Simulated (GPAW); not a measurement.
# Screening of a field by In2Te2 monolayer

How does In2Te2 monolayer screen a perpendicular field?

Main program and level: GPAW 26.7.0; GPAW, PAW setups; layer in a repeated cell with vacuum, relaxation of atoms and in-plane cell, in the first sound run; inputs show where later runs differ.

This is a report of a sequence of runs, with most program output left out.

## (1) The structure

The cell holds 4 atoms: 2 Te and 2 In. Cell: a = 4.415 Å, b = 4.415 Å, c = 21.299 Å, α = 90.0°, β = 90.0°, γ = 120.0°. Vacuum lies along c.

## (2) Relaxing the atoms

Forces are removed first; all later runs use this geometry.

run.py reads:

```python
import json
import numpy as np
from ase import Atoms
from ase.filters import FrechetCellFilter
from ase.optimize import BFGS
from gpaw import GPAW, PW

slab = Atoms(
    ['Te', 'In', 'In', 'Te'],
    positions=[
        [-0.00000, 2.54889, 8.00000],
        [0.00000, 0.00000, 9.22967],
        [0.00000, 0.00000, 12.06967],
        [-0.00000, 2.54889, 13.29933]],
    cell=[[4.4148, 0.0, 0.0], [-2.2074, 3.82333, 0.0], [0.0, 0.0, 21.2993]],
    pbc=[True, True, True])

slab.calc = GPAW(mode=PW(600), xc='PBE', kpts={'size': (9, 9, 1), 'gamma': True},
                 occupations={'name': 'fermi-dirac', 'width': 0.05}, nbands='160%',
                 convergence={'density': 1e-05}, maxiter=200,
                 symmetry={'tolerance': 1e-3}, txt='slab.txt')
result = {}
# The in-plane cell is free; stress needs a cell that repeats along all three vectors
path = []
opt = BFGS(FrechetCellFilter(slab, mask=[1, 1, 0, 0, 0, 1]), maxstep=0.2)
opt.attach(lambda: path.append((slab.get_potential_energy(), slab.positions.tolist(), slab.get_forces().tolist())))
result['relaxed'] = bool(opt.run(fmax=0.02, steps=45))
result['path'] = path
result['cell'] = slab.cell.tolist()
print('in-plane lattice', slab.cell.cellpar().round(4)[[0, 1, 5]])
energy = slab.get_potential_energy()
fermi = slab.calc.get_fermi_level()
v = slab.calc.get_electrostatic_potential().mean((0, 1)) - fermi
n = slab.calc.get_pseudo_density().mean((0, 1))
L = slab.cell[2, 2]
z = np.arange(len(v)) * L / len(v)
low, high = slab.positions[:, 2].min(), slab.positions[:, 2].max()
below, above = np.interp([low - 5.8, high + 5.8], z, v)
slopes = [np.interp(x, z, np.gradient(v, z)) for x in (low - 5.8, high + 5.8)]
eps = np.array([[slab.calc.get_eigenvalues(k, s) for k in range(len(slab.calc.get_ibz_k_points()))]
                for s in range(slab.calc.get_number_of_spins())]) - fermi
top, bottom = eps[eps < 0].max(), eps[eps > 0].min()
dipole = slab.get_dipole_moment()[2]
print(f'energy {energy:.4f} eV, Fermi level {fermi:.4f} eV, dipole {dipole:.5f} e A')
print(f'potential 5.8 A off the faces, from the Fermi level: lower {below:.4f} eV, upper {above:.4f} eV')
print(f'slope of the potential there: lower {slopes[0]:.5f}, upper {slopes[1]:.5f} eV/A')
print(f'nearest levels on the mesh: {top:.4f} and {bottom:.4f} eV')
print('magnetic moment', round(slab.get_magnetic_moment(), 3))
result.update(energy=energy, fermi=fermi, dipole=dipole, below=below, above=above, slopes=slopes, edges=[top, bottom],
              z=z.tolist(), v=v.tolist(), n=n.tolist(), positions=slab.positions.tolist(),
              forces=slab.get_forces(apply_constraint=False).tolist(), moments=slab.get_magnetic_moments().tolist())
json.dump(result, open('result.json', 'w'))
```

Command:

```
OMP_NUM_THREADS=1 OPENBLAS_NUM_THREADS=1 python run.py
```

The job ended after 11 min (1 thread of Arm Neoverse V2, shared host; peak memory 0.5 GiB).

This step gave:

```
dipole along the normal                    : -9.90e-5 e·Å
levels nearest the Fermi level on the mesh : -0.7463, 0.6367 eV from the Fermi level
```

The electrostatic potential energy of an electron (without an applied field's), less the Fermi level, planar mean oscillates, so the rows of the table below give means over windows of 1 Å about each position, cut where the curve ends. Its maxima inside the range that stand out by 2 % of the span (Å: eV): 8.6: -6.21, 10.6: 2.47, 12.7: -6.21. Its minima: 7.9: -13.0, 9.2: -10.7, 12.1: -10.7, 13.4: -13.0.

Electrostatic potential energy of an electron (without an applied field's), less the Fermi level, planar mean against z; means over each step:

```
z (Å)  electrostatic potential energy of an electron (without an applied field's), less the Fermi level, planar mean (eV)
    0                                                                                                                4.68
    1                                                                                                                4.68
    2                                                                                                                4.68
    3                                                                                                                4.68
    4                                                                                                                4.68
    5                                                                                                                4.65
    6                                                                                                                4.32
    7                                                                                                              -0.279
    8                                                                                                               -10.4
    9                                                                                                               -8.55
   10                                                                                                               -1.34
   11                                                                                                                1.04
   12                                                                                                               -8.25
   13                                                                                                               -9.15
   14                                                                                                               -4.37
   15                                                                                                                3.87
   16                                                                                                                4.62
   17                                                                                                                4.67
   18                                                                                                                4.67
   19                                                                                                                4.68
   20                                                                                                                4.68
   21                                                                                                                4.68
```

The pseudo valence density, planar mean by z:

```
z (Å)  pseudo valence density, planar mean (e/Å³)
  4.0                                      4.6e-5
  4.5                                      1.8e-4
  5.0                                      7.1e-4
  5.5                                     0.00283
  6.0                                      0.0113
  6.5                                      0.0429
  7.0                                       0.137
  7.5                                       0.184
  8.0                                       0.134
  8.5                                       0.331
  9.0                                       0.668
  9.5                                       0.579
 10.0                                       0.149
 10.5                                      0.0695
 11.0                                      0.0846
 11.5                                       0.249
 12.0                                       0.800
 12.5                                       0.457
 13.0                                       0.277
 13.5                                      0.0978
 14.0                                       0.200
 14.5                                      0.0893
 15.0                                      0.0251
 15.5                                     0.00636
 16.0                                     0.00160
 16.5                                      4.1e-4
 17.0                                      1.0e-4
 17.5                                      2.7e-5
```

The relaxation lowered the energy of the cell by 0.0882 eV (energies extrapolated to zero smearing; the optimiser's log prints free energies). The largest force left on a free atom is 0.017 eV/Å.

## (3) Plane waves, PBE

With the geometry fixed, the planar mean of the potential gives the vacuum level on each side.

This step: GPAW, PAW setups; slab in vacuum (GPAW 26.7.0).

The cell differs from the one that the last finished run ended in (c 21.299 → 21.585 Å).

run.py: that of step 2 with these lines changed.

```diff
@@ -3,4 +3,2 @@
 from ase import Atoms
-from ase.filters import FrechetCellFilter
-from ase.optimize import BFGS
 from gpaw import GPAW, PW
@@ -10,22 +8,15 @@
     positions=[
-        [-0.00000, 2.54889, 8.00000],
-        [0.00000, 0.00000, 9.22967],
-        [0.00000, 0.00000, 12.06967],
-        [-0.00000, 2.54889, 13.29933]],
-    cell=[[4.4148, 0.0, 0.0], [-2.2074, 3.82333, 0.0], [0.0, 0.0, 21.2993]],
-    pbc=[True, True, True])
+        [-0.00000, 2.52067, 8.00000],
+        [-0.00000, 0.00000, 9.38422],
+        [0.00000, 0.00000, 12.20074],
+        [0.00000, 2.52067, 13.58494]],
+    cell=[[4.36592, -0.0, 0.0], [-2.18296, 3.781, 0.0], [0.0, 0.0, 21.5849]],
+    pbc=[True, True, False])
 
-slab.calc = GPAW(mode=PW(600), xc='PBE', kpts={'size': (9, 9, 1), 'gamma': True},
+slab.calc = GPAW(mode=PW(400), xc='PBE', kpts={'size': (9, 9, 1), 'gamma': True},
                  occupations={'name': 'fermi-dirac', 'width': 0.05}, nbands='160%',
                  convergence={'density': 1e-05}, maxiter=200,
+                 poissonsolver={'dipolelayer': 'xy'},
                  symmetry={'tolerance': 1e-3}, txt='slab.txt')
 result = {}
-# The in-plane cell is free; stress needs a cell that repeats along all three vectors
-path = []
-opt = BFGS(FrechetCellFilter(slab, mask=[1, 1, 0, 0, 0, 1]), maxstep=0.2)
-opt.attach(lambda: path.append((slab.get_potential_energy(), slab.positions.tolist(), slab.get_forces().tolist())))
-result['relaxed'] = bool(opt.run(fmax=0.02, steps=45))
-result['path'] = path
-result['cell'] = slab.cell.tolist()
-print('in-plane lattice', slab.cell.cellpar().round(4)[[0, 1, 5]])
 energy = slab.get_potential_energy()
```

Wall time 46 s (1 thread); peak memory 0.25 GiB.

Numbers from this step:

```
dipole along the normal                    : 9.21e-5 e·Å
levels nearest the Fermi level on the mesh : -0.7442, 0.6346 eV from the Fermi level
upper work function                        : 4.673 eV
lower work function                        : 4.681 eV
upper ionisation energy                    : 5.417 eV
```

The electrostatic potential energy of an electron (without an applied field's), less the Fermi level, planar mean oscillates, so the rows of the table below give means over windows of 1 Å about each position, cut where the curve ends. Its maxima inside the range that stand out by 2 % of the span (Å: eV): 8.7: -6.20, 10.8: 2.47, 12.8: -6.21. Its minima: 8.0: -13.0, 9.4: -10.6, 12.2: -10.6, 13.6: -13.0.

Table of electrostatic potential energy of an electron (without an applied field's), less the Fermi level, planar mean by z; means over each step:

z (Å), electrostatic potential energy of an electron (without an applied field's), less the Fermi level, planar mean (eV) and a bar from the least value:
```
        0        4.7 ##############################
        1        4.7 ##############################
        2        4.7 ##############################
        3        4.7 ##############################
        4        4.7 ##############################
        5        4.7 ##############################
        6        4.4 ##############################
        7        1.1 #######################
        8      -10.2 
        9       -8.3 ####
       10       -2.9 ###############
       11        1.6 ########################
       12       -7.4 ######
       13       -8.5 ####
       14       -6.5 ########
       15        3.5 ############################
       16        4.6 ##############################
       17        4.7 ##############################
       18        4.7 ##############################
       19        4.7 ##############################
       20        4.7 ##############################
       21        4.7 ##############################
```

The pseudo valence density, planar mean oscillates, so the rows of the table below give means over windows of 1.73 Å about each position, cut where the curve ends. Its maxima inside the range that stand out by 2 % of the span (Å: e/Å³): 7.6: 0.202, 9.3: 0.818, 12.3: 0.818, 14.0: 0.201. Its minima: 8.0: 0.0899, 10.8: 0.0659, 13.6: 0.0899.

The pseudo valence density, planar mean by z; means over each step:

```
z (Å)  pseudo valence density, planar mean (e/Å³)
 2.59                                      1.7e-6
 4.32                                      1.7e-4
 6.05                                      0.0194
 7.78                                       0.176
 9.51                                       0.452
11.24                                       0.211
12.97                                       0.378
14.70                                      0.0931
16.43                                     0.00168
18.16                                      1.5e-5
```

The layer is gapped, so the Fermi level lies somewhere inside the gap, set by smearing and numerics, and these work functions are no property of the material; the band edges below the vacuum level are. The potential is flat to 6.1e-6 eV/Å where it is read, so the vacuum is wide enough.

## (4) In a field

A uniform field along the normal polarises the slab; the atoms stay fixed, so this is the electronic response alone.

run.py: that of step 3 with these lines changed.

```diff
@@ -4,2 +4,3 @@
 from gpaw import GPAW, PW
+from gpaw.external import ConstantElectricField
 
@@ -19,2 +20,3 @@
                  poissonsolver={'dipolelayer': 'xy'},
+                 external=ConstantElectricField(-0.2, [0, 0, 1]),
                  symmetry={'tolerance': 1e-3}, txt='slab.txt')
```

The job ended after 2.6 min (1 thread; peak memory 0.41 GiB).

Numbers from this step:

| Property | Result |
| --- | --- |
| dipole along the normal | -0.1439 e·Å |
| levels nearest the Fermi level on the mesh | -0.7441, 0.6345 eV from the Fermi level |
| potential below the slab, the applied field's own ramp left out | 3.893 eV from the Fermi level |
| potential above the slab, the applied field's own ramp left out | 5.470 eV from the Fermi level |

The electrostatic potential energy of an electron (without an applied field's), less the Fermi level, planar mean oscillates, so the rows of the table below give means over windows of 1 Å about each position, cut where the curve ends. Its maxima inside the range that stand out by 2 % of the span (Å: eV): 8.7: -6.59, 10.8: 2.47, 12.8: -5.82, 20.9: 5.47. Its minima: 8.0: -13.5, 9.4: -10.9, 12.2: -10.4, 13.6: -12.4.

The electrostatic potential energy of an electron (without an applied field's), less the Fermi level, planar mean by z; means over each step:

```
z (Å)  electrostatic potential energy of an electron (without an applied field's), less the Fermi level, planar mean (eV)
    0                                                                                                                4.19
    1                                                                                                                3.89
    2                                                                                                                3.89
    3                                                                                                                3.89
    4                                                                                                                3.89
    5                                                                                                                3.88
    6                                                                                                                3.67
    7                                                                                                               0.435
    8                                                                                                               -10.7
    9                                                                                                               -8.62
   10                                                                                                               -3.07
   11                                                                                                                1.64
   12                                                                                                               -7.16
   13                                                                                                               -8.04
   14                                                                                                               -5.85
   15                                                                                                                4.21
   16                                                                                                                5.38
   17                                                                                                                5.46
   18                                                                                                                5.47
   19                                                                                                                5.47
   20                                                                                                                5.47
   21                                                                                                                5.39
```

The dipole is now -0.144 e Å, against 9.2e-5 in the run without a field.

## (5) Field on

run.py: that of step 4 with these lines changed.

```diff
@@ -20,3 +20,3 @@
                  poissonsolver={'dipolelayer': 'xy'},
-                 external=ConstantElectricField(-0.2, [0, 0, 1]),
+                 external=ConstantElectricField(-0.1, [0, 0, 1]),
                  symmetry={'tolerance': 1e-3}, txt='slab.txt')
```

Wall time 2.6 min (1 thread); peak memory 0.41 GiB.

Numbers from this step:

* dipole along the normal: -0.07191 e·Å
* levels nearest the Fermi level on the mesh: -0.7442, 0.6346 eV from the Fermi level
* potential below the slab, the applied field's own ramp left out: 4.284 eV from the Fermi level
* potential above the slab, the applied field's own ramp left out: 5.073 eV from the Fermi level

The electrostatic potential energy of an electron (without an applied field's), less the Fermi level, planar mean oscillates, so the rows of the table below give means over windows of 1 Å about each position, cut where the curve ends. Its maxima inside the range that stand out by 2 % of the span (Å: eV): 8.7: -6.40, 10.8: 2.47, 12.8: -6.01. Its minima: 8.0: -13.2, 9.4: -10.8, 12.2: -10.5, 13.6: -12.7.

Electrostatic potential energy of an electron (without an applied field's), less the Fermi level, planar mean against z; means over each step:

z (Å), electrostatic potential energy of an electron (without an applied field's), less the Fermi level, planar mean (eV) and a bar from the least value:
```
        0        4.4 #############################
        1        4.3 ############################
        2        4.3 ############################
        3        4.3 ############################
        4        4.3 ############################
        5        4.3 ############################
        6        4.1 ############################
        7        0.8 ######################
        8      -10.5 
        9       -8.4 ####
       10       -3.0 ##############
       11        1.6 #######################
       12       -7.3 ######
       13       -8.3 ####
       14       -6.2 ########
       15        3.8 ############################
       16        5.0 ##############################
       17        5.1 ##############################
       18        5.1 ##############################
       19        5.1 ##############################
       20        5.1 ##############################
       21        5.0 ##############################
```

The dipole is now -0.0719 e Å, against 9.2e-5 in the run without a field.

[end of part 1 of 2]

[Logs are printed without paths, hosts, clocks, repeated set-up lines and the standing remarks that a program may print on its own settings, such as how far it seeks lower states.]

[Hosts, paths, dates, database ids (printed as entryN), source tags and the programs' standing remarks are cut or masked in the printed files.]
